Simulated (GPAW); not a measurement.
# Screening of a field by Bi2Te3 quintuple layer monolayer

Aim: the dipole that a field along the normal induces in Bi2Te3 quintuple layer monolayer.

Calculated with GPAW 26.7.0; GPAW, PAW setups; layer in a repeated cell with vacuum, relaxation of atoms and in-plane cell, in the first sound run; inputs show where later runs differ.

This is a report of a sequence of runs, with most program output left out.

## Step 1: The starting structure

The cell holds 5 atoms: 3 Te and 2 Bi. Cell: a = 4.440 Å, b = 4.440 Å, c = 25.200 Å, α = 90.0°, β = 90.0°, γ = 120.0°. Vacuum lies along c.

As a file:

```cif
data_structure
_symmetry_space_group_name_H-M 'P 1'
_symmetry_Int_Tables_number 1
_cell_length_a 4.4400
_cell_length_b 4.4400
_cell_length_c 25.2000
_cell_angle_alpha 90.000
_cell_angle_beta 90.000
_cell_angle_gamma 120.000
_cell_volume 430.23
loop_
_atom_site_label
_atom_site_type_symbol
_atom_site_fract_x
_atom_site_fract_y
_atom_site_fract_z
_atom_site_occupancy
Te1 Te 0.33333 0.66667 0.35714 1
Bi2 Bi 0.66667 0.33333 0.42262 1
Te3 Te 0.00000 0.00000 0.50000 1
Bi4 Bi 0.33333 0.66667 0.57738 1
Te5 Te 0.66667 0.33333 0.64286 1
```

## Step 2: Relaxation

The atoms are relaxed first, since the surface dipole, and with it the work function, follows the positions of the outer layers.

File run.py:

```python
import json
import numpy as np
from ase import Atoms
from ase.filters import FrechetCellFilter
from ase.optimize import BFGS
from gpaw import GPAW, PW

slab = Atoms(
    ['Te', 'Bi', 'Te', 'Bi', 'Te'],
    positions=[
        [-0.00000, 2.56344, 9.00000],
        [2.22000, 1.28172, 10.65000],
        [0.00000, 0.00000, 12.60000],
        [-0.00000, 2.56344, 14.55000],
        [2.22000, 1.28172, 16.20000]],
    cell=[[4.44, 0.0, 0.0], [-2.22, 3.84515, 0.0], [0.0, 0.0, 25.2]],
    pbc=[True, True, True])

slab.calc = GPAW(mode=PW(600), xc='PBE', kpts={'size': (9, 9, 1), 'gamma': True},
                 occupations={'name': 'fermi-dirac', 'width': 0.05}, nbands='160%',
                 convergence={'density': 1e-05}, maxiter=200,
                 symmetry={'tolerance': 1e-3}, txt='slab.txt')
result = {}
# The in-plane cell is free; stress needs a cell that repeats along all three vectors
path = []
opt = BFGS(FrechetCellFilter(slab, mask=[1, 1, 0, 0, 0, 1]), maxstep=0.2)
opt.attach(lambda: path.append((slab.get_potential_energy(), slab.positions.tolist(), slab.get_forces().tolist())))
result['relaxed'] = bool(opt.run(fmax=0.02, steps=45))
result['path'] = path
result['cell'] = slab.cell.tolist()
print('in-plane lattice', slab.cell.cellpar().round(4)[[0, 1, 5]])
energy = slab.get_potential_energy()
fermi = slab.calc.get_fermi_level()
v = slab.calc.get_electrostatic_potential().mean((0, 1)) - fermi
n = slab.calc.get_pseudo_density().mean((0, 1))
L = slab.cell[2, 2]
z = np.arange(len(v)) * L / len(v)
low, high = slab.positions[:, 2].min(), slab.positions[:, 2].max()
below, above = np.interp([low - 6.8, high + 6.8], z, v)
slopes = [np.interp(x, z, np.gradient(v, z)) for x in (low - 6.8, high + 6.8)]
eps = np.array([[slab.calc.get_eigenvalues(k, s) for k in range(len(slab.calc.get_ibz_k_points()))]
                for s in range(slab.calc.get_number_of_spins())]) - fermi
top, bottom = eps[eps < 0].max(), eps[eps > 0].min()
dipole = slab.get_dipole_moment()[2]
print(f'energy {energy:.4f} eV, Fermi level {fermi:.4f} eV, dipole {dipole:.5f} e A')
print(f'potential 6.8 A off the faces, from the Fermi level: lower {below:.4f} eV, upper {above:.4f} eV')
print(f'slope of the potential there: lower {slopes[0]:.5f}, upper {slopes[1]:.5f} eV/A')
print(f'nearest levels on the mesh: {top:.4f} and {bottom:.4f} eV')
print('magnetic moment', round(slab.get_magnetic_moment(), 3))
result.update(energy=energy, fermi=fermi, dipole=dipole, below=below, above=above, slopes=slopes, edges=[top, bottom],
              z=z.tolist(), v=v.tolist(), n=n.tolist(), positions=slab.positions.tolist(),
              forces=slab.get_forces(apply_constraint=False).tolist(), moments=slab.get_magnetic_moments().tolist())
json.dump(result, open('result.json', 'w'))
```

Run with:

```bash
> OMP_NUM_THREADS=1 OPENBLAS_NUM_THREADS=1 python run.py
```

Run time: 24 min. Hardware: 1 thread of Arm Neoverse V2, shared host; peak memory 0.68 GiB.

This step gave:

| Quantity | Value |
| --- | --- |
| dipole along the normal | -1.00e-3 e·Å |
| levels nearest the Fermi level on the mesh | -0.5291, 0.4001 eV from the Fermi level |

The electrostatic potential energy of an electron (without an applied field's), less the Fermi level, planar mean oscillates, so the rows of the table below give means over windows of 2.01 Å about each position, cut where the curve ends. Its maxima inside the range that stand out by 2 % of the span (Å: eV): 9.6: -3.44, 11.6: -0.562, 13.6: -0.562, 15.6: -3.44. Its minima: 8.8: -11.9, 10.5: -12.7, 12.6: -11.7, 14.7: -12.7, 16.4: -11.9.

Table of electrostatic potential energy of an electron (without an applied field's), less the Fermi level, planar mean by z; means over each step:

z (Å), electrostatic potential energy of an electron (without an applied field's), less the Fermi level, planar mean (eV) and a bar from the least value:
```
     1.00        4.9 ##############################
     3.01        4.9 ##############################
     5.02        4.9 ##############################
     7.03        4.0 ############################
     9.04       -6.4 ###
    11.05       -6.1 ####
    13.06       -5.4 #####
    15.07       -7.6 
    17.08       -2.6 ############
    19.09        4.8 ##############################
    21.10        4.9 ##############################
    23.11        4.9 ##############################
```

The pseudo valence density, planar mean oscillates, so the rows of the table below give means over windows of 2.28 Å about each position, cut where the curve ends. Its maxima inside the range that stand out by 2 % of the span (Å: e/Å³): 8.2: 0.191, 10.5: 0.872, 12.1: 0.224, 13.1: 0.224, 14.7: 0.872, 17.0: 0.191. Its minima: 8.8: 0.0817, 11.6: 0.183, 12.6: 0.0786, 13.7: 0.183, 16.4: 0.0817.

Pseudo valence density, planar mean against z; means over each step:

```
z (Å)  pseudo valence density, planar mean (e/Å³)
 3.42                                      2.2e-6
 5.70                                     0.00121
 7.98                                      0.0969
10.26                                       0.429
12.54                                       0.179
14.82                                       0.428
17.10                                       0.108
19.38                                     0.00170
21.66                                      3.1e-6
```

The relaxation lowered the energy of the cell by 0.0694 eV (energies extrapolated to zero smearing; the optimiser's log prints free energies). The largest force left on a free atom is 0.0033 eV/Å.

## Step 3: The slab's potential

The work function is the vacuum plateau of the electrostatic potential less the Fermi level; a dipole layer lets the two faces have plateaus of their own.

This step: GPAW, PAW setups; slab in vacuum (GPAW 26.7.0).

The cell differs from the one that the last finished run ended in (c 25.200 → 25.561 Å).

Changes to run.py since step 2:

```diff
@@ -3,4 +3,2 @@
 from ase import Atoms
-from ase.filters import FrechetCellFilter
-from ase.optimize import BFGS
 from gpaw import GPAW, PW
@@ -10,23 +8,16 @@
     positions=[
-        [-0.00000, 2.56344, 9.00000],
-        [2.22000, 1.28172, 10.65000],
-        [0.00000, 0.00000, 12.60000],
-        [-0.00000, 2.56344, 14.55000],
-        [2.22000, 1.28172, 16.20000]],
-    cell=[[4.44, 0.0, 0.0], [-2.22, 3.84515, 0.0], [0.0, 0.0, 25.2]],
-    pbc=[True, True, True])
+        [-0.00000, 2.55298, 9.00000],
+        [2.21094, 1.27649, 10.71829],
+        [0.00000, -0.00000, 12.78066],
+        [-0.00000, 2.55298, 14.84303],
+        [2.21094, 1.27649, 16.56132]],
+    cell=[[4.42188, -0.0, 0.0], [-2.21094, 3.82946, 0.0], [0.0, 0.0, 25.5613]],
+    pbc=[True, True, False])
 
-slab.calc = GPAW(mode=PW(600), xc='PBE', kpts={'size': (9, 9, 1), 'gamma': True},
+slab.calc = GPAW(mode=PW(400), xc='PBE', kpts={'size': (9, 9, 1), 'gamma': True},
                  occupations={'name': 'fermi-dirac', 'width': 0.05}, nbands='160%',
                  convergence={'density': 1e-05}, maxiter=200,
+                 poissonsolver={'dipolelayer': 'xy'},
                  symmetry={'tolerance': 1e-3}, txt='slab.txt')
 result = {}
-# The in-plane cell is free; stress needs a cell that repeats along all three vectors
-path = []
-opt = BFGS(FrechetCellFilter(slab, mask=[1, 1, 0, 0, 0, 1]), maxstep=0.2)
-opt.attach(lambda: path.append((slab.get_potential_energy(), slab.positions.tolist(), slab.get_forces().tolist())))
-result['relaxed'] = bool(opt.run(fmax=0.02, steps=45))
-result['path'] = path
-result['cell'] = slab.cell.tolist()
-print('in-plane lattice', slab.cell.cellpar().round(4)[[0, 1, 5]])
 energy = slab.get_potential_energy()
```

The job ended after 66 s (1 thread; peak memory 0.3 GiB).

This step gave:

```
dipole along the normal                    : -6.53e-4 e·Å
levels nearest the Fermi level on the mesh : -0.5293, 0.4004 eV from the Fermi level
upper work function                        : 4.906 eV
lower work function                        : 4.911 eV
upper ionisation energy                    : 5.436 eV
```

The electrostatic potential energy of an electron (without an applied field's), less the Fermi level, planar mean oscillates, so the rows of the table below give means over windows of 2.02 Å about each position, cut where the curve ends. Its maxima inside the range that stand out by 2 % of the span (Å: eV): 9.8: -3.45, 11.8: -0.567, 13.7: -0.568, 15.8: -3.45. Its minima: 9.1: -11.9, 10.8: -12.6, 12.8: -11.7, 14.8: -12.6, 16.5: -11.9.

Table of electrostatic potential energy of an electron (without an applied field's), less the Fermi level, planar mean by z; means over each step:

```
z (Å)  electrostatic potential energy of an electron (without an applied field's), less the Fermi level, planar mean (eV)
 1.01                                                                                                                4.91
 3.03                                                                                                                4.91
 5.05                                                                                                                4.91
 7.07                                                                                                                4.32
 9.09                                                                                                               -5.95
11.11                                                                                                               -6.22
13.13                                                                                                               -5.41
15.15                                                                                                               -7.35
17.17                                                                                                               -3.18
19.19                                                                                                                4.82
21.21                                                                                                                4.91
23.23                                                                                                                4.91
25.25                                                                                                                4.91
```

Table of pseudo valence density, planar mean by z:

```
z (Å)  pseudo valence density, planar mean (e/Å³)
  5.0                                      2.9e-5
  5.5                                      1.1e-4
  6.0                                      4.5e-4
  6.5                                     0.00182
  7.0                                     0.00718
  7.5                                      0.0287
  8.0                                      0.0995
  8.5                                       0.194
  9.0                                      0.0899
  9.5                                       0.243
 10.0                                       0.281
 10.5                                       0.693
 11.0                                       0.599
 11.5                                       0.209
 12.0                                       0.202
 12.5                                       0.160
 13.0                                       0.138
 13.5                                       0.210
 14.0                                       0.201
 14.5                                       0.515
 15.0                                       0.761
 15.5                                       0.305
 16.0                                       0.255
 16.5                                       0.102
 17.0                                       0.187
 17.5                                       0.113
 18.0                                      0.0340
 18.5                                     0.00857
 19.0                                     0.00212
 19.5                                      5.4e-4
 20.0                                      1.3e-4
 20.5                                      3.3e-5
```

The layer is gapped, so the Fermi level lies somewhere inside the gap, set by smearing and numerics, and these work functions are no property of the material; the band edges below the vacuum level are. The potential is flat to 6.9e-5 eV/Å where it is read, so the vacuum is wide enough.

## Step 4: Field on

A uniform field along the normal polarises the slab; the atoms stay fixed, so this is the electronic response alone.

Changes to run.py since step 3:

```diff
@@ -4,2 +4,3 @@
 from gpaw import GPAW, PW
+from gpaw.external import ConstantElectricField
 
@@ -20,2 +21,3 @@
                  poissonsolver={'dipolelayer': 'xy'},
+                 external=ConstantElectricField(-0.2, [0, 0, 1]),
                  symmetry={'tolerance': 1e-3}, txt='slab.txt')
```

Wall time 4.3 min (1 thread); peak memory 0.52 GiB.

This step gave:

```yaml
dipole_along_the_normal: -0.1857 e·Å
levels_nearest_the_fermi_level_on_the_mesh: -0.5285, 0.4000 eV from the Fermi level
potential_below_the_slab_the_applied_field_s_own_ramp_left_out: 3.920 eV from the Fermi level
potential_above_the_slab_the_applied_field_s_own_ramp_left_out: 5.904 eV from the Fermi level
```

Electrostatic potential energy of an electron (without an applied field's), less the Fermi level, planar mean against z:

```
z (Å)  electrostatic potential energy of an electron (without an applied field's), less the Fermi level, planar mean (eV)
  0.0                                                                                                                4.91
  0.5                                                                                                                3.92
  1.0                                                                                                                3.92
  1.5                                                                                                                3.92
  2.0                                                                                                                3.92
  2.5                                                                                                                3.92
  3.0                                                                                                                3.92
  3.5                                                                                                                3.92
  4.0                                                                                                                3.92
  4.5                                                                                                                3.92
  5.0                                                                                                                3.92
  5.5                                                                                                                3.92
  6.0                                                                                                                3.91
  6.5                                                                                                                3.88
  7.0                                                                                                                3.77
  7.5                                                                                                                3.29
  8.0                                                                                                                1.40
  8.5                                                                                                               -4.97
  9.0                                                                                                               -12.5
  9.5                                                                                                               -6.62
 10.0                                                                                                               -4.59
 10.5                                                                                                               -11.5
 11.0                                                                                                               -10.2
 11.5                                                                                                               -2.16
 12.0                                                                                                               -1.52
 12.5                                                                                                               -8.77
 13.0                                                                                                               -9.72
 13.5                                                                                                               -1.73
 14.0                                                                                                               -1.19
 14.5                                                                                                               -8.42
 15.0                                                                                                               -11.4
 15.5                                                                                                               -4.08
 16.0                                                                                                               -4.54
 16.5                                                                                                               -11.1
 17.0                                                                                                               -4.54
 17.5                                                                                                                2.72
 18.0                                                                                                                5.08
 18.5                                                                                                                5.69
 19.0                                                                                                                5.85
 19.5                                                                                                                5.89
 20.0                                                                                                                5.90
 20.5                                                                                                                5.90
 21.0                                                                                                                5.90
 21.5                                                                                                                5.90
 22.0                                                                                                                5.90
 22.5                                                                                                                5.90
 23.0                                                                                                                5.90
 23.5                                                                                                                5.90
 24.0                                                                                                                5.90
 24.5                                                                                                                5.90
 25.0                                                                                                                5.90
```

The dipole is now -0.186 e Å, against -6.5e-4 in the run without a field.

[end of part 1 of 3]

[Logs are printed without paths, hosts, clocks, repeated set-up lines and the standing remarks that a program may print on its own settings, such as how far it seeks lower states.]

[Hosts, paths, dates, database ids (printed as entryN), source tags and the programs' standing remarks are cut or masked in the printed files.]
